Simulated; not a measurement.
# Mo wire along [110], 9 atoms a period: bands by functional and under strain

What gap, if any, does the Mo wire along [110], 9 atoms a period have, and how does it change with the functional and under strain?

Program: an electronic-structure code. Level of theory: DFT PBE, plane waves, PAW; relaxation of a wire's period, in the first sound run; inputs show where later runs differ. Results are calculated unless marked as measured.

## Step 1: The starting structure

The cell holds 9 atoms: 9 Mo. Its edges and angles: a = 9.960 Å, b = 11.269 Å, c = 4.469 Å, α = 90.0°, β = 90.0°, γ = 90.0°. Vacuum lies along a and b. The structure's axis is c.

## Step 2: Relaxation of atoms and period

Band widths follow the bond lengths, so the wire is relaxed first. The atoms and the third cell vector are free; the box across stays fixed as vacuum. A Fermi-Dirac smearing is set since the result may be a metal. The pressure printed is a third of the stress's trace over the whole box, vacuum included; only the stress along the axis is relaxed.

Input file input.yaml:

```yaml
crystal:
  lattice:
    - [9.96, 0.0, 0.0]
    - [0.0, 11.269, 0.0]
    - [0.0, 0.0, 4.4689148571]
  atoms:
    - { symbol: Mo, position: [0.341365462, 0.698279781, 0.0] }
    - { symbol: Mo, position: [0.5, 0.499996222, 0.0] }
    - { symbol: Mo, position: [0.658634538, 0.698279781, 0.0] }
    - { symbol: Mo, position: [0.341365462, 0.499996222, 0.5] }
    - { symbol: Mo, position: [0.5, 0.301712663, 0.5] }
    - { symbol: Mo, position: [0.5, 0.698279781, 0.5] }
    - { symbol: Mo, position: [0.658634538, 0.499996222, 0.5] }
    - { symbol: Mo, position: [0.341365462, 0.301712663, 0.0] }
    - { symbol: Mo, position: [0.658634538, 0.301712663, 0.0] }
kpoints:
  mp_grid: { grid: [1, 1, 18] }
scf:
  occupations: { method: fermi_dirac, width: 0.05 }
hamiltonian:
  xc: pbe
relax:
  cell: { fix: [a, b, alpha, beta, gamma] }
  max_steps: 60
```

Command:

```sh
$ dft run input.yaml --threads 8 --pin off --max-ram 16384MiB --backend cpu --events-out ev --progress --plain --runs-dir out
```

Numbers of over 12 decimals in the logs are rounded to 6 here.

The program printed:

```text
Engine: dft, x86_64-unknown-linux-gnu
Pseudopotentials: kind: paw
Pseudopotential: Mo, paw, valence charge 14, recommended cutoff 420 eV (normal), Mo.paw
Functional definition: PBE
  parameter kappa = 0.804
  parameter beta = 0.066725
  exchange = pbe_x(kappa = kappa, mu = beta*pi^2/3)
  correlation = pbe_c(beta = beta)
Crystal: 9 atoms, lattice volume = 501.588 Å³
Basis set: ecut = 420 eV, 9823 PW (Γ), exchange–correlation on 144×160×60 points (8 copies of the dense FFT grid, shifted against one another)
Bands: 76, of which v1, the nominal top of the filled ones, is band 63 counted from 1 (62 counted from 0)
Symmetry: 8 space group operations
Space group: Pmmm (ITA 47), of the structure as read, at distance tolerance 7.9e-5 Å
k-points: 10 of 18
Non-local potential: Mo, projectors of the file, l = 0: 3, l = 1: 2, l = 2: 2, l = 3: 1
PAW form: soft (Blöchl's): semilocal exchange-correlation on the pseudo side does not see the compensation charge
PAW one-centre angular grid: Mo, 590 points (default); XC on 64 Gauss nodes
Initial density: superposition of atomic densities (neutral atoms: chi_scale 0, normalization atom), corrected by the library's trained network
Initial wavefunctions: pseudopotential atomic-orbital guess
Functional: x = pbe(κ = 0.804, μ = 0.219515), c = pbe(β = 0.066725)
SCF iter   1: F=—  HF=-44583.341524 eV  |F-HF|=—  |Δ(HF+E_count)|=         —  Δρ=7.29e-3  dr2=4.31e-1  ethr=1.77e-3  ⟨swp⟩=7.3  Hψ=2936  notcnv=0
preconditioner: auto → LDOS  [metal: Δε(μ)=0.014 eV  Ē_g=2.641 eV  σ=0.050 eV  W_gap=0.07  n_scr=82 (ndim 8)  ℏωp=12.2 eV  f_vac=0.494  D(μ)=16.66/eV (n_scr^D=124)  β→1.0]
SCF iter   2: F=—  HF=-44583.346805 eV  |F-HF|=—  |Δ(HF+E_count)|=   5.28e-3  Δρ=5.20e-3  dr2=3.30e-1  ethr=3.42e-4  ⟨swp⟩=2.9  Hψ=1305  notcnv=0
SCF iter   3: F=—  HF=-44583.328571 eV  |F-HF|=—  |Δ(HF+E_count)|=   1.82e-2  Δρ=2.86e-3  dr2=1.24e-1  ethr=2.62e-4  ⟨swp⟩=3.2  Hψ=1187  notcnv=0
SCF iter   4: F=—  HF=-44583.317808 eV  |F-HF|=—  |Δ(HF+E_count)|=   1.08e-2  Δρ=5.00e-4  dr2=2.53e-3  ethr=9.86e-5  ⟨swp⟩=2.0  Hψ=1106  notcnv=0
SCF iter   5: F=—  HF=-44583.318044 eV  |F-HF|=—  |Δ(HF+E_count)|=   2.35e-4  Δρ=2.77e-4  dr2=7.66e-4  ethr=2.01e-6  ⟨swp⟩=2.2  Hψ=1040  notcnv=0
SCF iter   6: F=—  HF=-44583.318049 eV  |F-HF|=—  |Δ(HF+E_count)|=   5.45e-6  Δρ=8.45e-5  dr2=6.40e-5  ethr=6.08e-7  ⟨swp⟩=2.0  Hψ=1038  notcnv=0
SCF iter   7: F=—  HF=-44583.318038 eV  |F-HF|=—  |Δ(HF+E_count)|=   1.14e-5  Δρ=2.57e-5  dr2=5.09e-6  ethr=5.08e-8  ⟨swp⟩=2.1  Hψ=1038  notcnv=0
SCF iter   8: F=—  HF=-44583.318039 eV  |F-HF|=—  |Δ(HF+E_count)|=   1.64e-6  Δρ=7.01e-6  dr2=4.29e-7  ethr=4.04e-9  ⟨swp⟩=2.3  Hψ=1061  notcnv=0
SCF iter   9: F=-44583.318040 eV  HF=-44583.318040 eV  |F-HF|=3.69e-8  |Δ(HF+E_count)|=   3.00e-7  Δρ=3.02e-6  dr2=6.31e-8  ethr=7.94e-11  ⟨swp⟩=6.2  Hψ=2995  notcnv=0
SCF 1 converged in 9 iterations: F = -44583.318040 eV  dr2 = 6.31e-8
  greatest PAW one-centre occupation: 0.998 electrons in one spin orbital (limit 2), on the Mo atom at site 7 (counted from 0), in its partial waves of l = 0
relax step   1: F+E_penalty+E_count = -44583.31803964 eV  Δ(F+E_penalty+E_count) = +0.000e0 eV  max|allowed force component| = 2.562e0 eV/Å  Δτ_max = 0.0000 Å  P = -8.621 GPa  Ω = 501.588 Å³  fix = [a, b, alpha, beta, gamma]  reactions: a -7.370, b -7.155 GPa  (9 SCF iters, dr2 threshold 1.00e-7 eV, accepted)
Crystal: 9 atoms, lattice volume = 483.901 Å³
Basis set: ecut = 420 eV, 9415 PW (Γ), exchange–correlation on 144×160×60 points (8 copies of the dense FFT grid, shifted against one another)
Initial density: handed on by an earlier stage of this run
Initial wavefunctions: those handed on with the density
SCF iter   1: F=—  HF=-44586.661769 eV  |F-HF|=—  |Δ(HF+E_count)|=         —  Δρ=2.29e-2  dr2=5.71e0  ethr=3.10e-3  ⟨swp⟩=11.3  Hψ=3504  notcnv=0
preconditioner: auto → LDOS  [metal: Δε(μ)=0.012 eV  Ē_g=3.313 eV  σ=0.050 eV  W_gap=0.06  n_scr=82 (ndim 8)  ℏωp=12.4 eV  f_vac=0.528  D(μ)=14.69/eV (n_scr^D=112)  β→1.0]
SCF iter   2: F=—  HF=-44586.859257 eV  |F-HF|=—  |Δ(HF+E_count)|=   1.97e-1  Δρ=2.07e-2  dr2=6.88e0  ethr=3.10e-3  ⟨swp⟩=3.5  Hψ=1436  notcnv=0
SCF iter   3: F=—  HF=-44586.204128 eV  |F-HF|=—  |Δ(HF+E_count)|=   6.55e-1  Δρ=3.01e-3  dr2=6.26e-2  ethr=3.10e-3  ⟨swp⟩=2.8  Hψ=1265  notcnv=0
SCF iter   4: F=—  HF=-44586.203600 eV  |F-HF|=—  |Δ(HF+E_count)|=   5.28e-4  Δρ=1.30e-3  dr2=1.44e-2  ethr=4.97e-5  ⟨swp⟩=3.5  Hψ=1365  notcnv=0
SCF iter   5: F=—  HF=-44586.203675 eV  |F-HF|=—  |Δ(HF+E_count)|=   7.52e-5  Δρ=5.36e-4  dr2=2.81e-3  ethr=1.14e-5  ⟨swp⟩=2.0  Hψ=1087  notcnv=0
SCF iter   6: F=—  HF=-44586.203865 eV  |F-HF|=—  |Δ(HF+E_count)|=   1.90e-4  Δρ=1.95e-4  dr2=2.60e-4  ethr=2.23e-6  ⟨swp⟩=2.1  Hψ=1023  notcnv=0
SCF iter   7: F=—  HF=-44586.203864 eV  |F-HF|=—  |Δ(HF+E_count)|=   1.25e-6  Δρ=6.05e-5  dr2=2.81e-5  ethr=2.07e-7  ⟨swp⟩=2.1  Hψ=1037  notcnv=0
SCF iter   8: F=—  HF=-44586.203880 eV  |F-HF|=—  |Δ(HF+E_count)|=   1.56e-5  Δρ=2.75e-5  dr2=7.62e-6  ethr=2.23e-8  ⟨swp⟩=2.4  Hψ=1130  notcnv=0
SCF iter   9: F=-44586.203880 eV  HF=-44586.203881 eV  |F-HF|=4.21e-7  |Δ(HF+E_count)|=   8.62e-7  Δρ=8.43e-6  dr2=7.88e-7  ethr=7.14e-10  ⟨swp⟩=4.4  Hψ=3136  notcnv=0
SCF 2 converged in 9 iterations: F = -44586.203880 eV  dr2 = 7.88e-7
  greatest PAW one-centre occupation: 0.999 electrons in one spin orbital (limit 2), on the Mo atom at site 5 (counted from 0), in its partial waves of l = 0
relax step   2: F+E_penalty+E_count = -44586.20388018 eV  Δ(F+E_penalty+E_count) = -2.886e0 eV  max|allowed force component| = 7.541e-1 eV/Å  Δτ_max = 0.1983 Å  P = -1.617 GPa  Ω = 483.901 Å³  energy of the carried Pulay correction = +1.217e-3 eV  fix = [a, b, alpha, beta, gamma]  reactions: a -0.373, b -1.002 GPa  (9 SCF iters, dr2 threshold 9.00e-7 eV, accepted)
Crystal: 9 atoms, lattice volume = 462.740 Å³
Basis set: ecut = 420 eV, 9021 PW (Γ), exchange–correlation on 144×160×60 points (8 copies of the dense FFT grid, shifted against one another)
iter 1 solved again at ethr=7.85e-4 eV; its pass at ethr=3.10e-3 eV (dr2=9.89e-1 eV) is discarded
SCF iter   1: F=—  HF=-44586.645067 eV  |F-HF|=—  |Δ(HF+E_count)|=         —  Δρ=1.32e-2  dr2=1.02e0  ethr=7.85e-4  ⟨swp⟩=1.7  Hψ=4612  notcnv=0
preconditioner: auto → LDOS  [metal: Δε(μ)=0.046 eV  Ē_g=3.439 eV  σ=0.050 eV  W_gap=0.22  n_scr=82 (ndim 8)  ℏωp=12.7 eV  f_vac=0.525  D(μ)=10.32/eV (n_scr^D=70)  β→1.0]
SCF iter   2: F=—  HF=-44586.651486 eV  |F-HF|=—  |Δ(HF+E_count)|=   6.42e-3  Δρ=7.96e-3  dr2=9.52e-1  ethr=7.85e-4  ⟨swp⟩=3.3  Hψ=1236  notcnv=0
SCF iter   3: F=—  HF=-44586.571386 eV  |F-HF|=—  |Δ(HF+E_count)|=   8.01e-2  Δρ=2.76e-3  dr2=1.06e-1  ethr=7.56e-4  ⟨swp⟩=3.0  Hψ=1269  notcnv=0
SCF iter   4: F=—  HF=-44586.563449 eV  |F-HF|=—  |Δ(HF+E_count)|=   7.94e-3  Δρ=7.35e-4  dr2=3.79e-3  ethr=8.39e-5  ⟨swp⟩=2.1  Hψ=1150  notcnv=0
SCF iter   5: F=—  HF=-44586.563031 eV  |F-HF|=—  |Δ(HF+E_count)|=   4.18e-4  Δρ=2.55e-4  dr2=6.32e-4  ethr=3.01e-6  ⟨swp⟩=3.0  Hψ=1123  notcnv=0
SCF iter   6: F=—  HF=-44586.562903 eV  |F-HF|=—  |Δ(HF+E_count)|=   1.29e-4  Δρ=8.86e-5  dr2=8.20e-5  ethr=5.02e-7  ⟨swp⟩=2.0  Hψ=1074  notcnv=0
SCF iter   7: F=—  HF=-44586.562925 eV  |F-HF|=—  |Δ(HF+E_count)|=   2.24e-5  Δρ=3.77e-5  dr2=1.49e-5  ethr=6.51e-8  ⟨swp⟩=2.1  Hψ=1167  notcnv=0
SCF iter   8: F=—  HF=-44586.562930 eV  |F-HF|=—  |Δ(HF+E_count)|=   4.70e-6  Δρ=1.32e-5  dr2=1.92e-6  ethr=1.18e-8  ⟨swp⟩=2.2  Hψ=1053  notcnv=0
SCF iter   9: F=-44586.562930 eV  HF=-44586.562930 eV  |F-HF|=7.32e-8  |Δ(HF+E_count)|=   5.27e-7  Δρ=4.27e-6  dr2=2.49e-7  ethr=7.14e-10  ⟨swp⟩=5.4  Hψ=2834  notcnv=0
SCF 3 converged in 9 iterations: F = -44586.562930 eV  dr2 = 2.49e-7
relax step   3: F+E_penalty+E_count = -44586.56293014 eV  Δ(F+E_penalty+E_count) = -3.590e-1 eV  max|allowed force component| = 4.272e-1 eV/Å  Δτ_max = 0.1363 Å  P = +1.064 GPa  Ω = 462.740 Å³  energy of the carried Pulay correction = +2.731e-3 eV  fix = [a, b, alpha, beta, gamma]  reactions: a +1.051, b +1.441 GPa  (9 SCF iters, dr2 threshold 9.00e-7 eV, accepted)
[...]
relax step   4: F+E_penalty+E_count = -44586.61375177 eV  Δ(F+E_penalty+E_count) = -5.082e-2 eV  max|allowed force component| = 7.323e-2 eV/Å  Δτ_max = 0.0420 Å  P = -0.277 GPa  Ω = 462.517 Å³  energy of the carried Pulay correction = +2.748e-3 eV  fix = [a, b, alpha, beta, gamma]  reactions: a -0.212, b -0.046 GPa  (8 SCF iters, dr2 threshold 9.00e-7 eV, accepted)
[...]
relax step   5: F+E_penalty+E_count = -44586.61709083 eV  Δ(F+E_penalty+E_count) = -3.339e-3 eV  max|allowed force component| = 1.488e-1 eV/Å  Δτ_max = 0.0189 Å  P = -0.059 GPa  Ω = 459.731 Å³  energy of the carried Pulay correction = +2.952e-3 eV  fix = [a, b, alpha, beta, gamma]  reactions: a +0.099, b -0.232 GPa  (7 SCF iters, dr2 threshold 8.18e-7 eV, accepted)
[...]
relax step   6: F+E_penalty+E_count = -44586.62008132 eV  Δ(F+E_penalty+E_count) = -2.990e-3 eV  max|allowed force component| = 7.039e-2 eV/Å  Δτ_max = 0.0240 Å  P = +0.003 GPa  Ω = 458.771 Å³  energy of the carried Pulay correction = +3.023e-3 eV  fix = [a, b, alpha, beta, gamma]  reactions: a -0.013, b -0.015 GPa  (7 SCF iters, dr2 threshold 9.00e-7 eV, accepted)
[...]
relax step   7: F+E_penalty+E_count = -44586.62088285 eV  Δ(F+E_penalty+E_count) = -8.015e-4 eV  max|allowed force component| = 1.165e-3 eV/Å  Δτ_max = 0.0069 Å  P = -0.022 GPa  Ω = 459.078 Å³  energy of the carried Pulay correction = +3.000e-3 eV  fix = [a, b, alpha, beta, gamma]  reactions: a +0.015, b -0.087 GPa  (6 SCF iters, dr2 threshold 3.10e-7 eV, accepted)
Initial wavefunctions: pseudopotential atomic-orbital guess (no wavefunctions were taken with the density)
iter 1 solved again at ethr=4.38e-7 eV; its pass at ethr=3.10e-3 eV (dr2=5.52e-4 eV) is discarded
SCF iter   1: F=—  HF=-44586.617462 eV  |F-HF|=—  |Δ(HF+E_count)|=         —  Δρ=1.24e-4  dr2=9.38e-6  ethr=4.38e-7  ⟨swp⟩=4.6  Hψ=5504  notcnv=0
preconditioner: auto → LDOS  [metal: Δε(μ)=0.061 eV  Ē_g=3.351 eV  σ=0.050 eV  W_gap=0.27  n_scr=86 (ndim 8)  ℏωp=12.7 eV  f_vac=0.515  D(μ)=11.26/eV (n_scr^D=82)  β→1.0]
SCF iter   2: F=—  HF=-44586.617623 eV  |F-HF|=—  |Δ(HF+E_count)|=   1.61e-4  Δρ=2.12e-5  dr2=1.57e-6  ethr=7.45e-9  ⟨swp⟩=2.2  Hψ=1400  notcnv=0
SCF iter   3: F=—  HF=-44586.617623 eV  |F-HF|=—  |Δ(HF+E_count)|=   3.04e-7  Δρ=1.04e-5  dr2=7.78e-7  ethr=1.24e-9  ⟨swp⟩=2.3  Hψ=1421  notcnv=0
SCF iter   4: F=—  HF=-44586.617623 eV  |F-HF|=—  |Δ(HF+E_count)|=   1.56e-7  Δρ=2.71e-6  dr2=3.06e-8  ethr=6.18e-10  ⟨swp⟩=3.1  Hψ=1409  notcnv=0
SCF iter   5: F=—  HF=-44586.617623 eV  |F-HF|=—  |Δ(HF+E_count)|=   9.69e-9  Δρ=6.38e-7  dr2=2.63e-9  ethr=2.43e-11  ⟨swp⟩=3.4  Hψ=1725  notcnv=0
SCF iter   6: F=—  HF=-44586.617623 eV  |F-HF|=—  |Δ(HF+E_count)|=  8.73e-11  Δρ=2.17e-7  dr2=9.51e-10  ethr=2.08e-12  ⟨swp⟩=2.5  Hψ=1299  notcnv=0
SCF iter   7: F=-44586.617623 eV  HF=-44586.617623 eV  |F-HF|=2.91e-11  |Δ(HF+E_count)|=  5.82e-11  Δρ=8.66e-8  dr2=7.81e-11  ethr=1.00e-12  ⟨swp⟩=4.3  Hψ=3093  notcnv=0
SCF 8 converged in 7 iterations: F = -44586.617623 eV  dr2 = 7.81e-11
relax step   8: F+E_penalty+E_count = -44586.61762299 eV  Δ(F+E_penalty+E_count) = +3.260e-3 eV  max|allowed force component| = 1.430e-3 eV/Å  Δτ_max = 0.0000 Å  P = -0.019 GPa  Ω = 459.078 Å³  fix = [a, b, alpha, beta, gamma]  reactions: a +0.020, b -0.084 GPa  stress off target by 5.54e-3 GPa on what of the cell is left free  SCF on the basis re-selected at this cell (its energy is not comparable with the rows above)  (7 SCF iters)
basis re-selected at this cell: Δ(F+E_penalty+E_count) = +3.260e-3 eV, ΔP = +0.003 GPa vs the last step (what re-selecting the basis moved, of the pressure what is left beyond the Pulay correction that the steps carried, after the strain that the cell walked since its last selection, with what the two solves' SCF thresholds leave and, on support functions, any second-order correction that the steps lacked; it is no m [...]
SCF converged after 7 iterations
Free energy (F): -44586.617623 eV
Harris-Foulkes:  -44586.617623 eV  (|F-HF|=2.91e-11)
Internal energy: -44586.520181 eV  (E = F + TS)
E sigma→0 (E₀):  -44586.568902 eV
Entropy (-TS):   -0.097442 eV (-10.827 meV/atom)
Fermi energy:    3.954447 eV
--- Per-component energies (eV) ---
  E_band       = -2624.268400
  E_kinetic    = 3968.821636
  E_local      = -42656.644566  (includes V_loc(G=0)·N_el)
  E_nonlocal   = 1308.397218
  E_hartree    = 19051.255904
  E_xc         = -1636.945271
  E_vxc        = -2041.144872  (∫ρ·V_xc dr)
  E_paw        = -28818.840794  (= ΣΔE_a)
  E_vpaw       = -1306.210927  (= ΣTr[D̂ρ^β])
  E_aug_tail   = 0.000377  (compensation charges beyond the density's cutoff)
  E_ewald      = 4197.435315
  E_smearing   = -0.097442  (= −TS)
  E_closure    = -0.000000  (closes the sum)
  Σ components = -44586.617623   (vs F -44586.617623, Δ=0.00e0)
--- Forces (eV/Å), atoms counted from 1 ---
  atom   1  Mo    -0.00040920     0.00034019     0.00000000
  atom   2  Mo    -0.00000000     0.00000000     0.00000000
  atom   3  Mo     0.00040920     0.00034019    -0.00000000
  atom   4  Mo    -0.00046781     0.00000000     0.00000000
  atom   5  Mo     0.00000000    -0.00142982     0.00000000
  atom   6  Mo    -0.00000000     0.00142982    -0.00000000
  atom   7  Mo     0.00046781    -0.00000000    -0.00000000
  atom   8  Mo    -0.00040920    -0.00034019     0.00000000
  atom   9  Mo     0.00040920    -0.00034019    -0.00000000
  max |Σ_I F_I| component: 1.08e-19 eV/Å
--- Stress (GPa, compression-positive) ---
        0.019889       0.000000      -0.000000
        0.000000      -0.083712       0.000000
       -0.000000       0.000000       0.005538
  P = ⅓ Tr σ = -0.0194 GPa (-0.194 kbar)
--- Relaxed structure (7 steps of the walk, 7 accepted, 1 SCFs on fresh bases) ---
  F+E_penalty+E_count = -44586.61762299 eV   max|allowed force component| = 1.430e-3 eV/Å   (the final SCF, on the basis selected at the relaxed cell)
  cell:  # Å, volume = 459.0780 Å³
    - [9.96, 0.0, 0.0]
    - [0.0, 11.269, 0.0]
    - [0.0, 0.0, 4.090173]
  atoms:
    - { symbol: Mo, position: [0.351475, 0.680297, 0.0] }
    - { symbol: Mo, position: [0.500000, 0.499996, 0.0] }
    - { symbol: Mo, position: [0.648525, 0.680297, 0.0] }
    - { symbol: Mo, position: [0.345431, 0.499996, 0.5] }
    - { symbol: Mo, position: [0.500000, 0.302142, 0.5] }
    - { symbol: Mo, position: [0.500000, 0.697850, 0.5] }
    - { symbol: Mo, position: [0.654569, 0.499996, 0.5] }
    - { symbol: Mo, position: [0.351475, 0.319696, 0.0] }
    - { symbol: Mo, position: [0.648525, 0.319696, 0.0] }
```

Elapsed: 20 s, on 8 threads of Intel Xeon Platinum 8488C (Sapphire Rapids), shared host; peak memory 1.9 GiB; 2.4 min of CPU time.

Step by step:

```
step  energy less that of the first step (eV)  largest force component (eV/Å)  pressure (GPa)  volume (Å³)
   1                                   0.0000                          2.5617           -8.62       501.59
   2                                  -2.8858                          0.7541           -1.62       483.90
   3                                  -3.2449                          0.4272            1.06       462.74
   4                                  -3.2957                          0.0732           -0.28       462.52
   5                                  -3.2991                          0.1488           -0.06       459.73
   6                                  -3.3020                          0.0704            0.00       458.77
   7                                  -3.3028                          0.0012           -0.02       459.08
  8*                                  -3.2996                          0.0014           -0.02       459.08
```

Relaxation steps marked * repeat the geometry before them on a plane-wave basis chosen anew for their cell, so energy and pressure can jump there.

The run keeps the 8 symmetry operations that it works with, so distortions that break them were not tested.

```
cell as run  before  after  change
      c (Å)   4.469  4.090  -8.5 %
```

The atoms that moved most (Å, along periodic axes as changes of fractional coordinates times the final cell, across vacuum about the mean position):

```
atom      dx      dy     dz  length
 Mo1   0.101  -0.203  0.000   0.226
 Mo8   0.101   0.203  0.000   0.226
 Mo3  -0.101  -0.203  0.000   0.226
 Mo9  -0.101   0.203  0.000   0.226
 Mo7  -0.040   0.000  0.000   0.040
 Mo4   0.040   0.000  0.000   0.040
```

Numbers from this step:

```
energy at zero smearing    : -44586.5689 eV
cell length along the wire : 4.090 Å
```

The cell's length comes to 4.090 Å with spin left out.

(Continued in part 2 of 4.)

[Logs are printed without paths, hosts, clocks, repeated set-up lines and the standing remarks that a program may print on its own settings, such as how far it seeks lower states.]

[Hosts, paths, dates, database ids (printed as entryN), source tags and the programs' standing remarks are cut or masked in the printed files.]
